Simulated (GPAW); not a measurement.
# Work function of Mg/Ti(0001) at several levels, part 2 of 2

Aim: the work function of both faces of Mg/Ti(0001), and its spread over functionals and bases.

GPAW 26.7.0; GPAW, PAW setups; slab in vacuum, relaxation (the session's first sound run).

So far, upper work function (eV): step 2 (relaxation, PBE, GPAW) 4.20; step 4 (OptPBE vdW: xc = "optPBE-vdW", GPAW, PAW setups, GPAW) 4.29; step 5 (self-consistent run: xc = "vdW-DF2", GPAW, PAW setups, GPAW) 4.30; step 6 (self-consistent run: xc = "RPBE") 4.14; step 7 (self-consistent run: xc = "revPBE") 4.14.

### Step 8. Self-consistent run: xc = "LDA"

The same geometry under LDA, to see how far the functional moves the levels against the vacuum.

run.py reads:

```python
import json
import numpy as np
from ase import Atoms
from gpaw import GPAW, PW

slab = Atoms(
    ['Ti', 'Ti', 'Ti', 'Ti', 'Mg'],
    positions=[
        [2.95000, 1.70318, 9.00000],
        [0.00000, 0.00000, 11.34230],
        [2.95000, 1.70161, 13.72908],
        [0.00000, -0.03366, 15.95509],
        [1.47500, 0.03728, 18.62712]],
    cell=[[2.95, 0.0, 0.0], [1.475, 2.55477, 0.0], [0.0, 0.0, 27.8221]],
    pbc=[True, True, False])

slab.calc = GPAW(mode=PW(400), xc='LDA', kpts={'size': (12, 12, 1), 'gamma': True},
                 occupations={'name': 'fermi-dirac', 'width': 0.1}, nbands='200%',
                 convergence={'density': 1e-05}, maxiter=200,
                 poissonsolver={'dipolelayer': 'xy'},
                 symmetry={'tolerance': 1e-3}, txt='slab.txt')
result = {}
energy = slab.get_potential_energy()
fermi = slab.calc.get_fermi_level()
v = slab.calc.get_electrostatic_potential().mean((0, 1)) - fermi
n = slab.calc.get_pseudo_density().mean((0, 1))
L = slab.cell[2, 2]
z = np.arange(len(v)) * L / len(v)
low, high = slab.positions[:, 2].min(), slab.positions[:, 2].max()
below, above = np.interp([low - 6.8, high + 6.8], z, v)
slopes = [np.interp(x, z, np.gradient(v, z)) for x in (low - 6.8, high + 6.8)]
eps = np.array([[slab.calc.get_eigenvalues(k, s) for k in range(len(slab.calc.get_ibz_k_points()))]
                for s in range(slab.calc.get_number_of_spins())]) - fermi
top, bottom = eps[eps < 0].max(), eps[eps > 0].min()
dipole = slab.get_dipole_moment()[2]
print(f'energy {energy:.4f} eV, Fermi level {fermi:.4f} eV, dipole {dipole:.5f} e A')
print(f'potential 6.8 A off the faces, from the Fermi level: lower {below:.4f} eV, upper {above:.4f} eV')
print(f'slope of the potential there: lower {slopes[0]:.5f}, upper {slopes[1]:.5f} eV/A')
print(f'nearest levels on the mesh: {top:.4f} and {bottom:.4f} eV')
print('magnetic moment', round(slab.get_magnetic_moment(), 3))
result.update(energy=energy, fermi=fermi, dipole=dipole, below=below, above=above, slopes=slopes, edges=[top, bottom],
              z=z.tolist(), v=v.tolist(), n=n.tolist(), positions=slab.positions.tolist(),
              forces=slab.get_forces(apply_constraint=False).tolist(), moments=slab.get_magnetic_moments().tolist())
json.dump(result, open('result.json', 'w'))
```

The run is started by

```console
> OMP_NUM_THREADS=1 OPENBLAS_NUM_THREADS=1 python run.py
```

The program printed:

```text
energy -29.5446 eV, Fermi level 0.6575 eV, dipole 0.01172 e A
potential 6.8 A off the faces, from the Fermi level: lower 4.5991 eV, upper 4.3197 eV
slope of the potential there: lower 0.00004, upper 0.00023 eV/A
nearest levels on the mesh: -0.0178 and 0.0092 eV
magnetic moment 0.0
```

It took 4.8 min on 1 thread of Arm Neoverse V2, shared host; peak memory 0.38 GiB.

This step gave:

- dipole along the normal: 0.01172 e·Å
- levels nearest the Fermi level on the mesh: -0.01778, 0.009181 eV from the Fermi level
- upper work function: 4.320 eV
- lower work function: 4.599 eV

The electrostatic potential energy of an electron (without an applied field's), less the Fermi level, planar mean oscillates, so the rows of the table below give means over windows of 2.37 Å about each position, cut where the curve ends. Its maxima inside the range that stand out by 2 % of the span (Å: eV): 10.2: 0.0962, 12.6: 0.138, 14.8: -0.678, 17.3: 1.42. Its minima: 9.0: -19.3, 11.3: -19.2, 13.7: -19.1, 16.0: -19.2, 18.7: -11.9.

The electrostatic potential energy of an electron (without an applied field's), less the Fermi level, planar mean by z; means over each step:

```tsv
z (Å)	electrostatic potential energy of an electron (without an applied field's), less the Fermi level, planar mean (eV)
1.19	4.59
3.56	4.60
5.93	4.44
8.29	-6.36
10.67	-7.95
13.04	-7.82
15.41	-8.45
17.77	-3.90
20.14	1.31
22.52	4.30
24.89	4.32
27.25	4.33
```

The upper face's work function is 4.320 eV, against 4.201 eV in the first plane-wave PBE run at this geometry.

### Step 9. Real-space grid: mode = "fd"

A real-space grid is a second complete basis, so it checks the plane-wave result.

run.py: that of step 8 with these lines changed.

```diff
@@ -3,3 +3,3 @@
 from ase import Atoms
-from gpaw import GPAW, PW
+from gpaw import GPAW
 
@@ -16,3 +16,3 @@
 
-slab.calc = GPAW(mode=PW(400), xc='LDA', kpts={'size': (12, 12, 1), 'gamma': True},
+slab.calc = GPAW(mode='fd', h=0.18, xc='PBE', kpts={'size': (12, 12, 1), 'gamma': True},
                  occupations={'name': 'fermi-dirac', 'width': 0.1}, nbands='200%',
```

The program printed:

```text
energy -26.9252 eV, Fermi level -4.3084 eV, dipole 0.00897 e A
potential 6.8 A off the faces, from the Fermi level: lower 4.4161 eV, upper 4.2008 eV
slope of the potential there: lower -0.00002, upper 0.00002 eV/A
nearest levels on the mesh: -0.0039 and 0.0096 eV
magnetic moment 0.0
```

Wall time 28 min (1 thread); peak memory 2.2 GiB.

Numbers from this step:

| Item | Value |
| --- | --- |
| dipole along the normal | 0.008968 e·Å |
| levels nearest the Fermi level on the mesh | -0.003858, 0.009558 eV from the Fermi level |
| upper work function | 4.201 eV |
| lower work function | 4.416 eV |

The upper face's work function is 4.201 eV, against 4.201 eV in the first plane-wave PBE run at this geometry.

### Step 10. Atomic orbitals: mode = "lcao"

Atom-centred orbitals end a few angstrom from the surface, which tests how much the density's tail matters.

run.py: that of step 9 with these lines changed.

```diff
@@ -16,4 +16,4 @@
 
-slab.calc = GPAW(mode='fd', h=0.18, xc='PBE', kpts={'size': (12, 12, 1), 'gamma': True},
-                 occupations={'name': 'fermi-dirac', 'width': 0.1}, nbands='200%',
+slab.calc = GPAW(mode='lcao', basis='dzp', h=0.18, xc='PBE', kpts={'size': (12, 12, 1), 'gamma': True},
+                 occupations={'name': 'fermi-dirac', 'width': 0.1}, nbands='120%',
                  convergence={'density': 1e-05}, maxiter=200,
```

The program printed:

```text
energy -26.1489 eV, Fermi level -4.3112 eV, dipole 0.00784 e A
potential 6.8 A off the faces, from the Fermi level: lower 4.4053 eV, upper 4.2170 eV
slope of the potential there: lower -0.00000, upper -0.00000 eV/A
nearest levels on the mesh: -0.0257 and 0.0004 eV
magnetic moment 0.0
```

Wall time 46 min (1 thread); peak memory 0.55 GiB.

Numbers from this step:

| Quantity | Value |
| --- | --- |
| dipole along the normal | 0.007842 e·Å |
| levels nearest the Fermi level on the mesh | -0.02570, 3.51e-4 eV from the Fermi level |
| upper work function | 4.217 eV |
| lower work function | 4.405 eV |

The upper face's work function is 4.217 eV, against 4.201 eV in the first plane-wave PBE run at this geometry.

### Step 11. Cost and result by level

Times are for 1 thread of Arm Neoverse V2, shared host. The series side by side:

```tsv
no.	run	upper work function (eV)	lower work function (eV)	time	memory (GiB)
1	pw	4.201	4.419	5.3 min	0.37
2	optPBE vdW	4.291	4.561	5.7 min	0.51
3	vdW DF2	4.299	4.626	6 min	0.52
4	RPBE	4.140	4.309	5.6 min	0.39
5	revPBE	4.141	4.319	5.3 min	0.39
6	LDA	4.320	4.599	4.8 min	0.38
7	fd	4.201	4.416	28 min	2.2
8	lcao	4.217	4.405	46 min	0.55
```

### Step 12. Side by side

Results and costs are gathered.

This step: comparison of work functions, dipole and cost (GPAW 26.7.0).

Ladder, by row:

```tsv
step	code	work function, upper (eV)	work function, lower (eV)	dipole (e Å)	wall time (s)	peak memory (GiB)	threads
pw	GPAW	4.201	4.419	0.00917	320	0.37	1
optPBE-vdW	GPAW	4.291	4.561	0.0113	344.7	0.51	1
vdW-DF2	GPAW	4.299	4.626	0.0137	358.9	0.52	1
RPBE	GPAW	4.14	4.309	0.007117	336.1	0.39	1
revPBE	GPAW	4.141	4.319	0.007484	317.3	0.39	1
LDA	GPAW	4.32	4.599	0.01172	289.2	0.38	1
fd	GPAW	4.201	4.416	0.008968	1698	2.17	1
lcao	GPAW	4.217	4.405	0.007842	2787	0.55	1
```

### Step 13. What came out

```
work function, upper and lower face : 4.201 and 4.419 eV
dipole along the normal             : 0.00917 e Å
```

In words: With plane waves and PBE the work function is 4.20 eV on the upper face and 4.42 eV on the lower. The two faces differ by 0.22 eV, the step that the slab's dipole makes (e p/(ε0 A) gives 0.22 eV), so the dipole layer is needed. Over the sound runs of the table the upper face's work function spans 4.140 (RPBE) to 4.320 eV (LDA). The cell of 7.54 Å² holds one Mg, started on one chosen site; other sites and coverages weren't tried. The runs had no spin polarisation, so a magnetic state, which thin layers of d-metal atoms can have, wasn't tested. The in-plane lattice was kept as typed, which isn't the functional's own and leaves some strain; spin-orbit coupling and temperature are left out.

[Logs are printed without paths, hosts, clocks, repeated set-up lines and the standing remarks that a program may print on its own settings, such as how far it seeks lower states.]

[Hosts, paths, dates, database ids (printed as entryN), source tags and the programs' standing remarks are cut or masked in the printed files.]
